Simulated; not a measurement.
**Simulated STM of Cu(221)**

What would an STM show on Cu(221) at several biases?

Method: plane-wave DFT, PBE, built-in PAW, in the first sound run; inputs show where later runs differ.

### 1. The starting structure

The cell holds 15 atoms: 15 Cu. Cell: a = 2.553 Å, b = 7.658 Å, c = 25.423 Å, α = 90.0°, β = 90.0°, γ = 90.0°. Vacuum lies along c.

### 2. Relaxation

The structure is relaxed first, because levels and dipoles at a surface follow the positions of the outer atoms.

Input file input.yaml:

```yaml
crystal:
  lattice:
    - [2.55265548, 0.0, 0.0]
    - [0.0, 7.65796644, 0.0]
    - [0.0, 0.0, 25.4233333333]
  atoms:
    - { symbol: Cu, position: [0.5, 0.83333333, 0.3343385342] }
    - { symbol: Cu, position: [0.0, 0.11111111, 0.3580044578] }
    - { symbol: Cu, position: [0.5, 0.38888889, 0.3816703815] }
    - { symbol: Cu, position: [0.0, 0.66666667, 0.4053363052] }
    - { symbol: Cu, position: [0.5, 0.94444444, 0.4290022289] }
    - { symbol: Cu, position: [0.0, 0.22222222, 0.4526681526] }
    - { symbol: Cu, position: [0.5, 0.5, 0.4763340763] }
    - { symbol: Cu, position: [0.0, 0.77777778, 0.5] }
    - { symbol: Cu, position: [0.5, 0.05555556, 0.5236659237] }
    - { symbol: Cu, position: [0.0, 0.33333333, 0.5473318474] }
    - { symbol: Cu, position: [0.5, 0.61111111, 0.5709977711] }
    - { symbol: Cu, position: [0.0, 0.88888889, 0.5946636948] }
    - { symbol: Cu, position: [0.5, 0.16666667, 0.6183296185] }
    - { symbol: Cu, position: [0.0, 0.44444444, 0.6419955422] }
    - { symbol: Cu, position: [0.5, 0.72222222, 0.6656614658] }
kpoints:
  mp_grid: { grid: [11, 4, 1] }
hamiltonian:
  xc: pbe
scf:
  occupations: { method: fermi_dirac, width: 0.1 }
  convergence: { dr2_threshold: 1.0e-08 }
efield:
  axis: 3
  dipole_correction: true
  ramp_position: 0.97
  ramp_width: 0.06
relax:
  f_tol: 0.015
  max_steps: 90
  constraints: [{ sites: [0, 1, 2, 3, 4] }]
output:
  write_potential: true
  write_density: true
  volumetric_format: npy
```

Run with:

```console
$ dft run input.yaml --threads 4 --pin off --max-ram 6144MiB --backend cpu --events-out ev --progress --plain --runs-dir out
```

Numbers of over 12 decimals in the logs are rounded to 6 here.

The program printed:

```text
Engine: dft, aarch64-unknown-linux-gnu
Pseudopotentials: kind: paw
Pseudopotential: Cu, paw, valence charge 19, recommended cutoff 420 eV (normal), Cu.paw
Functional definition: PBE
  parameter kappa = 0.804
  parameter beta = 0.066725
  exchange = pbe_x(kappa = kappa, mu = beta*pi^2/3)
  correlation = pbe_c(beta = beta)
Crystal: 15 atoms, lattice volume = 496.979 Å³
Basis set: ecut = 420 eV, 9785 PW (Γ), exchange–correlation on 36×108×360 points (8 copies of the dense FFT grid, shifted against one another)
Bands: 171, of which v1, the nominal top of the filled ones, is band 143 counted from 1 (142 counted from 0)
Symmetry: 2 space group operations
k-points: 18 of 44 (time reversal used)
Non-local potential: Cu, projectors of the file, l = 0: 3, l = 1: 2, l = 2: 3, l = 3: 1
PAW form: soft (Blöchl's): semilocal exchange-correlation on the pseudo side does not see the compensation charge
PAW one-centre angular grid: Cu, 590 points (default); XC on 64 Gauss nodes
Initial density: superposition of atomic densities (neutral atoms: chi_scale 0, normalization atom), corrected by the library's trained network
Initial wavefunctions: pseudopotential atomic-orbital guess
Functional: x = pbe(κ = 0.804, μ = 0.219515), c = pbe(β = 0.066725)
SCF iter   1: F=—  HF=-99373.994292 eV  |F-HF|=—  |Δ(HF+E_count)|=         —  Δρ=1.52e-3  dr2=8.21e-2  ethr=1.77e-3  p=-0.000 e·Å  D=-3.09e-10 V/Å  ΔV_dip=0.00 eV  dr2_dipole=6.53e-8  V_vac-E_F(+/−)=4.47/4.47 eV  ⟨swp⟩=6.9  Hψ=12437  notcnv=0  defer=177
efield: sawtooth ramp at fractional position 0.9700 (set: `efield.ramp_position`, or a place that a band, a saddle search or an elastic batch's reference lends), width 0.0600; the density the first Hamiltonian is built on has a dipole p = -0.000 e·Å; the dipole correction subtracts the counter field D = -3.09e-10 V/Å, which shifts the + side's vacuum level by +0.00 eV against the − side's; the planar-averaged density in the ramp window peaks in size at 4.2e-5 e/Å³
preconditioner: auto → LDOS  [metal: Δε(μ)=0.068 eV  Ē_g=8.091 eV  σ=0.100 eV  W_gap=0.16  n_scr=100 (ndim 8)  ℏωp=21.4 eV  f_vac=0.599  D(μ)=4.33/eV (n_scr^D=24)  β→1.0]
SCF iter   2: F=—  HF=-99374.016492 eV  |F-HF|=—  |Δ(HF+E_count)|=   2.22e-2  Δρ=3.17e-3  dr2=3.65e-2  ethr=2.88e-5  p=0.000 e·Å  D=7.94e-7 V/Å  ΔV_dip=-0.00 eV  dr2_dipole=1.23e-7  V_vac-E_F(+/−)=4.54/4.54 eV  ⟨swp⟩=2.5  Hψ=5969  notcnv=0  defer=244
SCF iter   3: F=—  HF=-99374.009719 eV  |F-HF|=—  |Δ(HF+E_count)|=   6.77e-3  Δρ=4.88e-4  dr2=1.56e-3  ethr=1.28e-5  p=0.000 e·Å  D=5.27e-8 V/Å  ΔV_dip=-0.00 eV  dr2_dipole=3.42e-8  V_vac-E_F(+/−)=4.53/4.53 eV  ⟨swp⟩=2.0  Hψ=4224  notcnv=0  defer=244
SCF iter   4: F=—  HF=-99374.009886 eV  |F-HF|=—  |Δ(HF+E_count)|=   1.67e-4  Δρ=4.80e-4  dr2=1.11e-3  ethr=5.48e-7  p=0.000 e·Å  D=8.86e-7 V/Å  ΔV_dip=-0.00 eV  dr2_dipole=8.77e-9  V_vac-E_F(+/−)=4.52/4.52 eV  ⟨swp⟩=3.3  Hψ=5536  notcnv=0  defer=244
SCF iter   5: F=—  HF=-99374.009928 eV  |F-HF|=—  |Δ(HF+E_count)|=   4.25e-5  Δρ=3.31e-4  dr2=4.00e-4  ethr=3.89e-7  p=0.000 e·Å  D=4.34e-7 V/Å  ΔV_dip=-0.00 eV  dr2_dipole=2.46e-10  V_vac-E_F(+/−)=4.53/4.53 eV  ⟨swp⟩=2.1  Hψ=4213  notcnv=0  defer=244
SCF iter   6: F=—  HF=-99374.009893 eV  |F-HF|=—  |Δ(HF+E_count)|=   3.47e-5  Δρ=4.43e-5  dr2=9.41e-6  ethr=1.40e-7  p=0.000 e·Å  D=4.18e-7 V/Å  ΔV_dip=-0.00 eV  dr2_dipole=4.98e-13  V_vac-E_F(+/−)=4.53/4.53 eV  ⟨swp⟩=2.0  Hψ=3950  notcnv=0  defer=244
SCF iter   7: F=—  HF=-99374.010072 eV  |F-HF|=—  |Δ(HF+E_count)|=   1.78e-4  Δρ=2.75e-5  dr2=3.50e-6  ethr=3.30e-9  p=0.000 e·Å  D=2.62e-7 V/Å  ΔV_dip=-0.00 eV  dr2_dipole=1.61e-12  V_vac-E_F(+/−)=4.53/4.53 eV  ⟨swp⟩=2.0  Hψ=4485  notcnv=0  defer=243
SCF iter   8: F=—  HF=-99374.010076 eV  |F-HF|=—  |Δ(HF+E_count)|=   4.88e-6  Δρ=2.91e-5  dr2=2.92e-6  ethr=1.23e-9  p=0.000 e·Å  D=1.23e-7 V/Å  ΔV_dip=-0.00 eV  dr2_dipole=6.03e-12  V_vac-E_F(+/−)=4.53/4.53 eV  ⟨swp⟩=2.2  Hψ=5179  notcnv=0  defer=242
SCF iter   9: F=—  HF=-99374.010076 eV  |F-HF|=—  |Δ(HF+E_count)|=   5.00e-7  Δρ=8.41e-6  dr2=2.77e-7  ethr=1.03e-9  p=0.000 e·Å  D=4.82e-8 V/Å  ΔV_dip=-0.00 eV  dr2_dipole=1.69e-13  V_vac-E_F(+/−)=4.53/4.53 eV  ⟨swp⟩=2.0  Hψ=4210  notcnv=0  defer=242
SCF iter  10: F=—  HF=-99374.010076 eV  |F-HF|=—  |Δ(HF+E_count)|=   9.32e-8  Δρ=2.61e-6  dr2=2.83e-8  ethr=9.72e-11  p=0.000 e·Å  D=3.39e-8 V/Å  ΔV_dip=-0.00 eV  dr2_dipole=4.64e-13  V_vac-E_F(+/−)=4.53/4.53 eV  ⟨swp⟩=2.0  Hψ=4257  notcnv=0  defer=242
SCF iter  11: F=—  HF=-99374.010076 eV  |F-HF|=—  |Δ(HF+E_count)|=   2.41e-7  Δρ=2.49e-6  dr2=1.93e-8  ethr=3.51e-12  p=0.000 e·Å  D=8.79e-9 V/Å  ΔV_dip=-0.00 eV  dr2_dipole=2.64e-13  V_vac-E_F(+/−)=4.53/4.53 eV  ⟨swp⟩=9.3  Hψ=21170  notcnv=0
SCF iter  12: F=-99374.010076 eV  HF=-99374.010076 eV  |F-HF|=4.85e-8  |Δ(HF+E_count)|=   2.60e-8  Δρ=7.50e-7  dr2=1.93e-9  ethr=3.51e-12  p=0.000 e·Å  D=7.49e-9 V/Å  ΔV_dip=-0.00 eV  dr2_dipole=3.48e-14  V_vac-E_F(+/−)=4.53/4.53 eV  ⟨swp⟩=6.6  Hψ=19563  notcnv=0
SCF 1 converged in 12 iterations: F = -99374.010076 eV  dr2 = 1.93e-9
  greatest PAW one-centre occupation: 1.000 electrons in one spin orbital (limit 2), on the Cu atom at site 14 (counted from 0), in its partial waves of l = 0
relax step   1: F+E_penalty+E_count = -99374.01007637 eV  Δ(F+E_penalty+E_count) = +0.000e0 eV  max|allowed force component| = 3.611e-1 eV/Å  Δτ_max = 0.0000 Å  (12 SCF iters, accepted)
Initial density: handed on by an earlier stage of this run
Initial wavefunctions: those handed on with the density
iter 1 solved again at ethr=3.00e-6 eV; its pass at ethr=3.10e-3 eV (dr2=8.56e-3 eV) is discarded
SCF iter   1: F=—  HF=-99374.031517 eV  |F-HF|=—  |Δ(HF+E_count)|=         —  Δρ=1.81e-3  dr2=8.53e-3  ethr=3.00e-6  p=0.000 e·Å  D=4.13e-7 V/Å  ΔV_dip=-0.00 eV  dr2_dipole=6.57e-6  V_vac-E_F(+/−)=4.53/4.53 eV  ⟨swp⟩=2.9  Hψ=9642  notcnv=0  defer=266
efield: sawtooth ramp at fractional position 0.9700 (set: `efield.ramp_position`, or a place that a band, a saddle search or an elastic batch's reference lends), width 0.0600; the density the first Hamiltonian is built on has a dipole p = 0.000 e·Å; the dipole correction subtracts the counter field D = 4.13e-7 V/Å, which shifts the + side's vacuum level by -0.00 eV against the − side's; the planar-averaged density in the ramp window peaks in size at 4.0e-5 e/Å³
preconditioner: auto → LDOS  [metal: Δε(μ)=0.074 eV  Ē_g=8.158 eV  σ=0.100 eV  W_gap=0.18  n_scr=100 (ndim 8)  ℏωp=21.4 eV  f_vac=0.599  D(μ)=4.35/eV (n_scr^D=24)  β→1.0]
[...]
efield: sawtooth ramp at fractional position 0.9700 (set: `efield.ramp_position`, or a place that a band, a saddle search or an elastic batch's reference lends), width 0.0600; the density the first Hamiltonian is built on has a dipole p = -0.003 e·Å; the dipole correction subtracts the counter field D = -1.19e-3 V/Å, which shifts the + side's vacuum level by +0.03 eV against the − side's; the planar-averaged density in the ramp window peaks in size at 3.4e-5 e/Å³
preconditioner: auto → LDOS  [metal: Δε(μ)=0.018 eV  Ē_g=8.163 eV  σ=0.100 eV  W_gap=0.04  n_scr=100 (ndim 8)  ℏωp=21.4 eV  f_vac=0.599  D(μ)=4.36/eV (n_scr^D=24)  β→1.0]
SCF iter   2: F=—  HF=-99374.042805 eV  |F-HF|=—  |Δ(HF+E_count)|=   1.14e-3  Δρ=7.63e-4  dr2=1.99e-3  ethr=1.25e-6  p=-0.003 e·Å  D=-9.91e-4 V/Å  ΔV_dip=0.03 eV  dr2_dipole=4.76e-6  V_vac-E_F(+/−)=4.56/4.53 eV  ⟨swp⟩=2.0  Hψ=5982  notcnv=0  defer=267
SCF iter   3: F=—  HF=-99374.042886 eV  |F-HF|=—  |Δ(HF+E_count)|=   8.12e-5  Δρ=9.53e-4  dr2=2.73e-3  ethr=6.98e-7  p=-0.002 e·Å  D=-8.63e-4 V/Å  ΔV_dip=0.02 eV  dr2_dipole=1.51e-5  V_vac-E_F(+/−)=4.55/4.53 eV  ⟨swp⟩=2.2  Hψ=5310  notcnv=0  defer=267
SCF iter   4: F=—  HF=-99374.042456 eV  |F-HF|=—  |Δ(HF+E_count)|=   4.29e-4  Δρ=3.47e-4  dr2=3.65e-4  ethr=6.98e-7  p=-0.002 e·Å  D=-8.94e-4 V/Å  ΔV_dip=0.02 eV  dr2_dipole=1.21e-8  V_vac-E_F(+/−)=4.55/4.53 eV  ⟨swp⟩=2.0  Hψ=4489  notcnv=0  defer=267
SCF iter   5: F=—  HF=-99374.042396 eV  |F-HF|=—  |Δ(HF+E_count)|=   6.07e-5  Δρ=1.29e-4  dr2=4.81e-5  ethr=1.28e-7  p=-0.003 e·Å  D=-9.21e-4 V/Å  ΔV_dip=0.02 eV  dr2_dipole=9.94e-8  V_vac-E_F(+/−)=4.55/4.53 eV  ⟨swp⟩=2.0  Hψ=5158  notcnv=0  defer=267
SCF iter   6: F=—  HF=-99374.042369 eV  |F-HF|=—  |Δ(HF+E_count)|=   2.68e-5  Δρ=2.84e-5  dr2=2.36e-6  ethr=1.69e-8  p=-0.003 e·Å  D=-9.36e-4 V/Å  ΔV_dip=0.02 eV  dr2_dipole=2.76e-8  V_vac-E_F(+/−)=4.55/4.53 eV  ⟨swp⟩=2.0  Hψ=4225  notcnv=0  defer=267
SCF iter   7: F=—  HF=-99374.042497 eV  |F-HF|=—  |Δ(HF+E_count)|=   1.28e-4  Δρ=1.53e-5  dr2=7.67e-7  ethr=8.27e-10  p=-0.003 e·Å  D=-9.43e-4 V/Å  ΔV_dip=0.02 eV  dr2_dipole=1.60e-8  V_vac-E_F(+/−)=4.55/4.53 eV  ⟨swp⟩=2.8  Hψ=5751  notcnv=0  defer=267
SCF iter   8: F=—  HF=-99374.042497 eV  |F-HF|=—  |Δ(HF+E_count)|=   1.72e-7  Δρ=1.07e-5  dr2=3.79e-7  ethr=2.69e-10  p=-0.003 e·Å  D=-9.47e-4 V/Å  ΔV_dip=0.02 eV  dr2_dipole=8.61e-9  V_vac-E_F(+/−)=4.56/4.53 eV  ⟨swp⟩=2.0  Hψ=4162  notcnv=0  defer=267
SCF iter   9: F=—  HF=-99374.042497 eV  |F-HF|=—  |Δ(HF+E_count)|=   5.36e-8  Δρ=2.77e-6  dr2=2.87e-8  ethr=1.33e-10  p=-0.003 e·Å  D=-9.48e-4 V/Å  ΔV_dip=0.02 eV  dr2_dipole=9.11e-10  V_vac-E_F(+/−)=4.56/4.53 eV  ⟨swp⟩=2.0  Hψ=4446  notcnv=0  defer=267
SCF iter  10: F=-99374.042497 eV  HF=-99374.042497 eV  |F-HF|=3.30e-8  |Δ(HF+E_count)|=   2.27e-8  Δρ=7.70e-7  dr2=1.85e-9  ethr=3.51e-12  p=-0.003 e·Å  D=-9.48e-4 V/Å  ΔV_dip=0.02 eV  dr2_dipole=1.59e-11  V_vac-E_F(+/−)=4.56/4.53 eV  ⟨swp⟩=9.2  Hψ=21122  notcnv=0
SCF 4 converged in 10 iterations: F = -99374.042497 eV  dr2 = 1.85e-9
relax step   4: F+E_penalty+E_count = -99374.04249712 eV  Δ(F+E_penalty+E_count) = -1.341e-3 eV  max|allowed force component| = 2.298e-3 eV/Å  Δτ_max = 0.0220 Å  (10 SCF iters, accepted)
NSCF: frozen V_eff on 18 k-points
the band table was solved once a step of the walk had ended and its energy, with any forces and stress, was formed, with the checks that follow a solve (14858 applications of the Hamiltonian). They found nothing against the state; the energy, forces and stress were not computed again (output.eigenvalues in the input reference)
WARN: The output density's exchange-correlation potential varies sharply where the density is thin. Do not read a vacuum level from v_tot or v_xc, or from such a field of the output density. On a cell that repeats whose density bears no net charge and no dipole along the vacuum's axis use v_es (v_loc + v_h of the components); under efield.dipole_correction with no amplitude use v_es + v_field, which holds any externa [...]
SCF converged after 10 iterations
Free energy (F): -99374.042497 eV
Harris-Foulkes:  -99374.042497 eV  (|F-HF|=3.30e-8)
Internal energy: -99373.896589 eV  (E = F + TS)
E sigma→0 (E₀):  -99373.969543 eV
Entropy (-TS):   -0.145908 eV (-9.727 meV/atom)
Fermi energy:    3.088927 eV
Dipole field:    D = -0.000951 V/Å  (p = -0.002612 e·Å, saw-weighted, corrected)
Work function:   Φ+ = 4.5551 eV   Φ− = 4.5309 eV
Levels:          The Fermi level and band energies are counted from a zero that moves with the ramp; work functions are not
--- Per-component energies (eV) ---
  E_band       = -9243.353685
  E_kinetic    = 4494.631062
  E_local      = -723366.506283  (includes V_loc(G=0)·N_el)
  E_nonlocal   = 5866.655377
  E_hartree    = 356147.435426
  E_xc         = -1334.311208
  E_vxc        = -1721.014562  (∫ρ·V_xc dr)
  E_paw        = -24961.635561  (= ΣΔE_a)
  E_vpaw       = -6811.982315  (= ΣTr[D̂ρ^β])
  E_aug_tail   = 0.004099  (compensation charges beyond the density's cutoff)
  E_efield     = 0.000001  (sawtooth field / dipole correction)
  E_vefield    = 0.002864  (∫n·V_field dr)
  E_ewald      = 283779.830497
  E_smearing   = -0.145908  (= −TS)
  E_closure    = 0.000000  (closes the sum)
  Σ components = -99374.042497   (vs F -99374.042497, Δ=0.00e0)
--- Forces (eV/Å), atoms counted from 1 ---
  atom   1  Cu     0.00000000     0.09114635     0.36706349
  atom   2  Cu     0.00000000    -0.02607617    -0.03493066
  atom   3  Cu     0.00000000     0.03795656    -0.04454486
  atom   4  Cu     0.00000000    -0.12379138    -0.26795728
  atom   5  Cu     0.00000000     0.02361837    -0.01586322
  atom   6  Cu     0.00000000     0.00009604    -0.00012114
  atom   7  Cu     0.00000000    -0.00149154     0.00139620
  atom   8  Cu     0.00000000    -0.00113819    -0.00036444
  atom   9  Cu     0.00000000     0.00031046     0.00051352
  atom  10  Cu     0.00000000     0.00044574    -0.00035019
  atom  11  Cu     0.00000000     0.00229758     0.00149204
  atom  12  Cu     0.00000000    -0.00114561    -0.00078795
  atom  13  Cu     0.00000000     0.00068215    -0.00221992
  atom  14  Cu     0.00000000    -0.00098537    -0.00158765
  atom  15  Cu     0.00000000    -0.00192977    -0.00173387
  max |Σ_I F_I| component: 4.77e-6 eV/Å
--- Band table (eV; the first three rows and the last of 18) ---
  k-point 0: bands = [... 139 lower, 1.5868, 1.6573, 1.7386, 1.7598, 1.8921, 2.2051, 2.9940, 3.6567, ... 24 higher]
  k-point 1: bands = [... 139 lower, 1.6043, 1.6045, 1.7280, 1.7425, 1.9359, 2.5850, 2.7228, 3.2454, ... 24 higher]
  k-point 2: bands = [... 139 lower, 1.7179, 1.7258, 1.8679, 2.1749, 2.3617, 2.3770, 2.4933, 2.8185, ... 24 higher]
  k-point 17: bands = [... 139 lower, 3.6548, 3.7741, 3.7885, 4.1395, 4.5360, 4.6243, 5.0170, 5.1832, ... 24 higher]
--- Relaxed structure (4 steps of the walk, 4 accepted, 0 SCFs on fresh bases) ---
  F+E_penalty+E_count = -99374.04249712 eV   max|allowed force component| = 2.298e-3 eV/Å
  atoms:
    - { symbol: Cu, position: [0.5, 0.833333, 0.334339] }
    - { symbol: Cu, position: [0.0, 0.111111, 0.358004] }
    - { symbol: Cu, position: [0.5, 0.388889, 0.381670] }
    - { symbol: Cu, position: [0.0, 0.666667, 0.405336] }
    - { symbol: Cu, position: [0.5, 0.944444, 0.429002] }
    - { symbol: Cu, position: [0.0, 0.224127, 0.452726] }
    - { symbol: Cu, position: [0.5, 0.502775, 0.476964] }
    - { symbol: Cu, position: [0.0, 0.782329, 0.500617] }
    - { symbol: Cu, position: [0.5, 0.059453, 0.524406] }
    - { symbol: Cu, position: [0.0, 0.336737, 0.548466] }
    - { symbol: Cu, position: [0.5, 0.617786, 0.571158] }
    - { symbol: Cu, position: [0.0, 0.900449, 0.597234] }
    - { symbol: Cu, position: [0.5, 0.173317, 0.620532] }
    - { symbol: Cu, position: [0.0, 0.448655, 0.642774] }
    - { symbol: Cu, position: [0.5, 0.723510, 0.662999] }
```

Wall time 4.2 min (4 threads of Arm Neoverse V2, shared host); peak memory 2.3 GiB; 17 min of CPU time.

The steps of the relaxation:

```
step  energy less that of the first step (eV)  largest force component (eV/Å)
   1                                   0.0000                          0.3611
   2                                  -0.0177                          0.2302
   3                                  -0.0311                          0.0587
   4                                  -0.0324                          0.0023
```

Forces are held to the 2 operations that the run works with; a distortion that breaks them can't arise in this run.

The atoms that moved most (Å):

```
atom     dx     dy      dz  length
Cu12  0.000  0.089   0.065   0.110
Cu13  0.000  0.051   0.056   0.076
Cu15  0.000  0.010  -0.068   0.068
Cu11  0.000  0.051   0.004   0.051
Cu10  0.000  0.026   0.029   0.039
 Cu8  0.000  0.035   0.016   0.038
Cu14  0.000  0.032   0.020   0.038
 Cu9  0.000  0.030   0.019   0.035
```

Numbers from this step:

| Quantity | Value |
| --- | --- |
| energy at zero smearing | -99373.9695 eV |
| work function, upper face | 4.555 eV |
| work function, lower face | 4.531 eV |
| dipole along the normal | -0.002612 e·Å |
| step between the vacuum levels | 0.02418 eV |

The relaxation took 4 steps and lowered the energy by 0.032 eV; the largest force on the free atoms ends at 0.0023 eV/Å.

The work function of the upper face is 4.56 eV.

(Part 1 of 3 ends here.)

[Logs are printed without paths, hosts, clocks, repeated set-up lines and the standing remarks that a program may print on its own settings, such as how far it seeks lower states.]

[Hosts, paths, dates, database ids (printed as entryN), source tags and the programs' standing remarks are cut or masked in the printed files.]
